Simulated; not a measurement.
## From LDA to G0W0: CsH (rocksalt (001) film, 2 layers)

How far does one-shot GW move the LDA gap of CsH (rocksalt (001) film, 2 layers)?

Program: an electronic-structure code. Level of theory: LDA, then G0W0 on it, plane waves, PAW. Results are calculated unless marked as measured.

Most raw output is cut from this account.

### Step 1. The starting structure

The cell holds 4 atoms: 2 Cs and 2 H. Its edges and angles: a = 4.509 Å, b = 4.509 Å, c = 33.600 Å, α = 90.0°, β = 90.0°, γ = 90.0°. It derives from CsH. Vacuum lies along c.

The start is a generated structure, not a measured one. Spin-orbit coupling is left out unless a step names it. The Coulomb interaction is cut off across the vacuum.

### Step 2. Relaxation

Gaps follow bond lengths, so the structure is brought to rest first.

This step: DFT, LDA, plane waves, PAW; PAW set soft_1.

input.yaml reads:

```yaml
crystal:
  lattice:
    - [4.5085128368, 0.0, 0.0]
    - [0.0, 4.5085128368, 0.0]
    - [0.0, 0.0, 33.6]
  atoms:
    - { symbol: Cs, position: [0.0, 0.0, 0.4525595238] }
    - { symbol: H, position: [0.5, 0.5, 0.4525595238] }
    - { symbol: Cs, position: [0.5, 0.5, 0.5474404762] }
    - { symbol: H, position: [0.0, 0.0, 0.5474404762] }
  periodic: [true, true, false]
kpoints:
  mp_grid: { grid: [6, 6, 1] }
hamiltonian:
  xc: lda
  pseudopotentials: { kind: paw, paw: { folder: soft_1 }, xc_functional: pbe }
scf:
  occupations: { method: fermi_dirac, width: 0.02 }
relax:
  f_tol: 0.02
  max_steps: 100
output:
  write_density: true
  write_potential: true
  elf: true
  volumetric_format: npy
```

Launch:

```
dft run input.yaml --threads 2 --pin off --max-ram 92160MiB --backend cuda --events-out ev --progress --plain --runs-dir out --devices 1 --max-vram 13GiB
```

The job ended after 6.5 s (1 × NVIDIA H100 80GB HBM3 (shared by 6 runs) with 2 threads of AMD EPYC 7R13 (Zen 3), shared host; peak memory 1 GiB; 7.7 s of CPU time).

Relaxation path:

```csv
step,energy less that of the first step (eV),largest force component (eV/Å)
1,0.0000,0.1605
2,-0.0359,0.0946
3,-0.0336,0.1195
4,-0.0411,0.0050
```

Relaxation step 3 was tried and not accepted.

Forces are held to the 16 operations that the run works with; a distortion that breaks them can't arise in this run.

The atoms that moved most (Å):

```csv
atom,dx,dy,dz,length
H2,0.000,0.000,0.190,0.190
H4,0.000,0.000,-0.190,0.190
Cs3,0.000,0.000,-0.067,0.067
Cs1,0.000,0.000,0.067,0.067
```

The relaxed structure:

```cif
data_structure
_symmetry_space_group_name_H-M 'P 1'
_symmetry_Int_Tables_number 1
_cell_length_a 4.5085
_cell_length_b 4.5085
_cell_length_c 33.6000
_cell_angle_alpha 90.000
_cell_angle_beta 90.000
_cell_angle_gamma 90.000
_cell_volume 682.98
loop_
_atom_site_label
_atom_site_type_symbol
_atom_site_fract_x
_atom_site_fract_y
_atom_site_fract_z
_atom_site_occupancy
Cs1 Cs 0.00000 0.00000 0.45456 1
H2 H 0.50000 0.50000 0.45822 1
Cs3 Cs 0.50000 0.50000 0.54544 1
H4 H 0.00000 0.00000 0.54178 1
```

### Step 3. Bands along the symmetry lines

The cheap functional maps the bands first; the places of the edges decide which points the dearer methods must see.

The cell differs from the one that the last finished run ended in (c 33.600 → 29.300 Å).

input.yaml reads:

```yaml
crystal:
  lattice:
    - [4.5085128368, 0.0, 0.0]
    - [0.0, 4.5085128368, 0.0]
    - [0.0, 0.0, 29.3]
  atoms:
    - { symbol: Cs, position: [0.0, 0.0, 0.4478882943] }
    - { symbol: H, position: [0.5, 0.5, 0.4520930611] }
    - { symbol: Cs, position: [0.5, 0.5, 0.5521117057] }
    - { symbol: H, position: [0.0, 0.0, 0.5479069389] }
  periodic: [true, true, false]
kpoints:
  mp_grid: { grid: [4, 4, 1] }
  band_path:
    path: [[0, 0, 0], [0.5, 0, 0], [0.5, 0.5, 0], [0, 0.5, 0], [0, 0, 0]]
    npoints: 10
hamiltonian:
  xc: lda
  pseudopotentials: { kind: paw, paw: { folder: soft_1 }, xc_functional: pbe }
scf:
  occupations: { method: fermi_dirac, width: 0.02 }
  n_extra_bands: 5
output:
  eigenvalues: true
  forces: true
  stress: true
  write_density: true
  write_potential: true
  elf: true
  volumetric_format: npy
```

It took 9.9 s on 1 × NVIDIA H100 80GB HBM3 (shared by 6 runs) with 2 threads; peak memory 1 GiB; 10 s of CPU time.

Numbers from this step:

- filled bands: 10
- gap: 2.530 eV
- valence top at: k = (0.450, 0.000, 0.000)
- conduction bottom at: k = (0.450, 0.000, 0.000)
- least direct gap: 2.530 eV
- cell height: 29.30 Å
- thickness between outer atoms: 3.054 Å
- ionisation potential (top face): 3.393 eV
- electron affinity (top face): 0.8626 eV

The gap is direct, at (0.450, 0.000, 0.000).

Electronic bands along the path, in eV, zero at the top of the highest nominally filled band:

```csv
point,band 7,band 8,band 9,band 10,band 11,band 12,band 13,band 14
Γ,-7.89,-7.89,-1.30,-0.89,2.53,2.85,3.34,3.88
halfway,-8.02,-7.90,-0.75,-0.44,2.65,3.19,3.58,3.83
X,-7.94,-7.94,-0.01,-0.01,2.59,2.59,3.83,3.83
halfway,-8.09,-8.09,-0.40,-0.40,3.25,3.25,4.21,4.21
S,-8.21,-8.21,-0.74,-0.74,3.53,3.53,4.87,4.87
halfway,-8.09,-8.09,-0.40,-0.40,3.25,3.25,4.21,4.21
Y,-7.94,-7.94,-0.01,-0.01,2.59,2.59,3.83,3.83
halfway,-8.02,-7.90,-0.75,-0.44,2.65,3.19,3.58,3.83
Γ,-7.89,-7.89,-1.30,-0.89,2.53,2.85,3.34,3.88
```

ELF in the ca plane at fractional y = 0.000, with atoms of Cs and H within 0.2 Å of it. It is the smooth field of the valence electrons, not physical close to the nuclei.

Ten even steps from '0' (0.00 × 1e-1) to '9' (9.99 × 1e-1), each cell a mean:
```
00000000000000002578843786149999999975200000
00000000000000001468888885139999998642000000
00000000000000000146888862027888754210000000
00000000000000000013455420002332110000000000
00000000000000000000011000000000000000000000
00000000000000000000000000000000000000000000
00000000000000000000000000000000000000000000
00000000000000000001233210000110000000000000
00000000000000000125677751014665431100000000
00000000000000000367888874038999986421000000
00000000000000002578866886149999999863100000
00000000000000002588721686249999999985200000
```
Columns run along c (16.0 Å, from fractional 0.18 to 0.72 of the cell), rows up along a (4.5 Å). Atoms in or near the plane, at fractional coordinates: Cs at (0.45, 0.00), H at (0.55, 0.00).

Valence density in the ca plane at fractional y = 0.000, with atoms of Cs and H within 0.2 Å of it. It is the smooth field of the valence electrons, not physical close to the nuclei.

Ten steps, logarithmic in the rise over the least value, from '0' (-0.2 e/Å³) to '9' (1.2 e/Å³), each cell a mean:
```
55555555555555555679987998667898666555555555
55555555555555555668999987666777666555555555
55555555555555555667888876666666665555555555
55555555555555555566677666666666655555555555
55555555555555555556666665556666655555555555
55555555555555555555566655555666555555555555
55555555555555555555666665555666555555555555
55555555555555555556666666566666655555555555
55555555555555555566778766666666665555555555
55555555555555555667899987666676665555555555
55555555555555555678999997667887666555555555
55555555555555556679960998667998766555555555
```
Columns run along c (16.0 Å, from fractional 0.18 to 0.72 of the cell), rows up along a (4.5 Å). Atoms in or near the plane, at fractional coordinates: Cs at (0.45, 0.00), H at (0.55, 0.00).

### Step 4. G0W0 on the 4×4×1 mesh

Now the one-shot GW correction: screening in the RPA, then the self-energy of the levels asked for. This step takes PAW set soft_1 files.

This step: G0W0 on LDA, plane waves, PAW; PAW set soft_1.

input.yaml, the sections that differ from step 3:

```yaml
kpoints:
  mp_grid: { grid: [4, 4, 1] }
scf:
  occupations: { method: fixed }
  convergence: { dr2_threshold: 1.0e-10 }
gw:
  n_empty_bands: 708
  ecut_chi: 65.0
  qp_bands: [v2, c2]
  qp_kpoints: band_edges
  screening: { model: contour_deformation }
# crystal, hamiltonian: as in step 3
# output: removed
```

It took 30 s on 1 × NVIDIA H100 80GB HBM3 (shared by 6 runs) with 2 threads; peak memory 2.5 GiB; 47 s of CPU time.

This step gave:

```yaml
bands_summed: 718
plane_waves_in_the_screening_matrix: 679
q_points_in_the_mesh: 16
g0w0_gap_on_the_mesh: 4.676 eV
k_of_the_valence_top: 0, -0.5, 0
k_of_the_conduction_bottom: 0, 0, 0
starting_gap_on_the_mesh: 2.540 eV
z_at_the_valence_top: 0.7495
z_at_the_conduction_bottom: 0.8846
least_direct_g0w0_gap_on_the_computed_points: 5.268 eV
```

The gap on the mesh goes from 2.54 eV to 4.68 eV, a correction of +2.14 eV. Between the two edge states, bare exchange in place of the xc potential would open the gap by 5.28 eV, and correlation takes back 3.14 eV.

Limits: finite bands, cutoff and mesh; coarse mesh for a sheet; no spin-orbit coupling. v1 is the top filled band, c1 the lowest empty one. Levels before and after the correction, in eV, zero at the valence-band top of each column:

```csv
,conduction bottom,valence top
Kohn-Sham,2.54,0.00
G0W0,4.68,0.00
```

```csv
,level,occupation,energy (eV)
Kohn-Sham,Γ v2,2,-1.289
Kohn-Sham,Γ v1,2,-0.879
Kohn-Sham,Γ c1,0,2.540
Kohn-Sham,Γ c2,0,2.853
Kohn-Sham,(0 -0.5 0) v2-v1,2,0.000
Kohn-Sham,(0 -0.5 0) c1-c2,0,2.596
G0W0,Γ v2,2,-1.196
G0W0,Γ v1,2,-0.849
G0W0,Γ c1,0,4.676
G0W0,Γ c2,0,4.816
G0W0,(0 -0.5 0) v2-v1,2,0.000
G0W0,(0 -0.5 0) c1-c2,0,5.268
```

How the two edges are built up, in eV (the quasiparticle level is the starting level plus Σx plus Σc less Vxc):

```csv
run,edge,start,Σx,Σc,Vxc,Z,QP
G0W0,valence top,-3.40,-13.70,1.79,-10.47,0.75,-4.84
G0W0,conduction bottom,-0.86,-1.27,-1.36,-3.32,0.88,-0.16
```

The mesh misses an edge: the LDA gap is 2.54 eV on it and 2.53 eV over path and its own mesh together. Taking the shift of +2.14 eV as rigid gives 4.67 eV for the zone.

### Step 5. Spin-orbit coupling

The many-body steps leave out spin-orbit coupling, so its effect is taken from a two-component run, with twice the bands.

This step: DFT, LDA with spin-orbit coupling, plane waves, PAW; PAW set soft_1.

input.yaml reads:

```yaml
crystal:
  lattice:
    - [4.5085128368, 0.0, 0.0]
    - [0.0, 4.5085128368, 0.0]
    - [0.0, 0.0, 29.3]
  atoms:
    - { symbol: Cs, position: [0.0, 0.0, 0.4478882943] }
    - { symbol: H, position: [0.5, 0.5, 0.4520930611] }
    - { symbol: Cs, position: [0.5, 0.5, 0.5521117057] }
    - { symbol: H, position: [0.0, 0.0, 0.5479069389] }
  periodic: [true, true, false]
kpoints:
  mp_grid: { grid: [4, 4, 1] }
  band_path:
    path:
      - [0.0, 0.0, 0.0]
      - [0.5, 0.0, 0.0]
      - [0.5, 0.5, 0.0]
      - [0.0, 0.5, 0.0]
      - [0.45, 0.0, 0.0]
    npoints: 1
hamiltonian:
  xc: lda
  pseudopotentials: { kind: paw_fr, paw: { folder: soft_1 }, xc_functional: pbe }
scf:
  occupations: { method: fixed }
  n_extra_bands: 10
magnetization:
  noncollinear: true
  spin_orbit: true
output:
  eigenvalues: true
  forces: true
  stress: true
```

Elapsed: 7.8 s, on 1 × NVIDIA H100 80GB HBM3 (shared by 6 runs) with 2 threads; peak memory 1 GiB.

Numbers from this step:

| Quantity | Value |
| --- | --- |
| gap | 2.530 eV |
| valence top at | k = (0.450, 0.000, 0.000) |
| conduction bottom at | k = (0.450, 0.000, 0.000) |
| least direct gap | 2.530 eV |
| cell height | 29.30 Å |
| thickness between outer atoms | 3.054 Å |
| ionisation potential (top face) | 3.394 eV |
| electron affinity (top face) | 0.8640 eV |

The gap is that of LDA.

With spin-orbit coupling the LDA gap goes from 2.530 eV to 2.530 eV, a change of +0.0004 eV, read at the same corners and edge points and on the mesh. Added to the G0W0 gap, 4.666 eV (4.676 eV on the mesh, less 0.010 eV for edges off it), it gives 4.667 eV.

### Step 6. Outcome

| Quantity | Value |
| --- | --- |
| LDA gap | 2.53 eV, direct |
| G0W0 gap on the mesh | 4.68 eV, from k = (0.000, -0.500, 0.000) to k = Γ |
| G0W0 gap over the zone (rigid shift) | 4.67 eV |
| with the spin-orbit change | 4.67 eV |
| GW settings | 4×4×1 mesh, 708 empty bands, screening to 65 eV, PAW set soft_1 files |
| known limits | not at the basis limit; coarse mesh for a sheet |

What this shows: The correction moves the gap on the mesh from 2.54 eV to 4.68 eV (+2.14 eV): the valence edge shifts by −1.44 eV and the conduction edge by +0.70 eV on the run's own scale; in a sheet such absolute shifts are far from their band limit. Z is 0.75 and 0.88 at the edges, as usual for well-defined quasiparticles. The GW step took 30 s, about 3.0 times the 9.9 s of the LDA step. The run is at finite bands, cutoff and mesh; with a second rung (302 bands and 36 eV gave 4.52 eV, 718 bands and 65 eV 4.68 eV), a line in one over the bands estimates the limit at 4.79 eV on this mesh. In a film the band edges may be surface states, so its gap need not approach the bulk's. At these cutoffs the gaps of films stand short of the band limit, often by tenths of an eV, while the trend with thickness is less touched. The mesh in the plane is coarse for a sheet; gap and any exciton binding can still move on denser ones.

[Paths, hosts, dates, memory and timing lines, banners, echoed tables and standing remarks are left out of the program output.]

[Logs are printed without paths, hosts, clocks, repeated set-up lines and the standing remarks that a program may print on its own settings, such as how far it seeks lower states.]

[Runs of the session that timed out or met a known fault of the program may be left out.]

[Cells called generated may have been cut or substituted from an entry of the Crystallography Open Database or the Materials Project.]

[Hosts, paths, dates, database ids (printed as entryN), source tags and the programs' standing remarks are cut or masked in the printed files.]
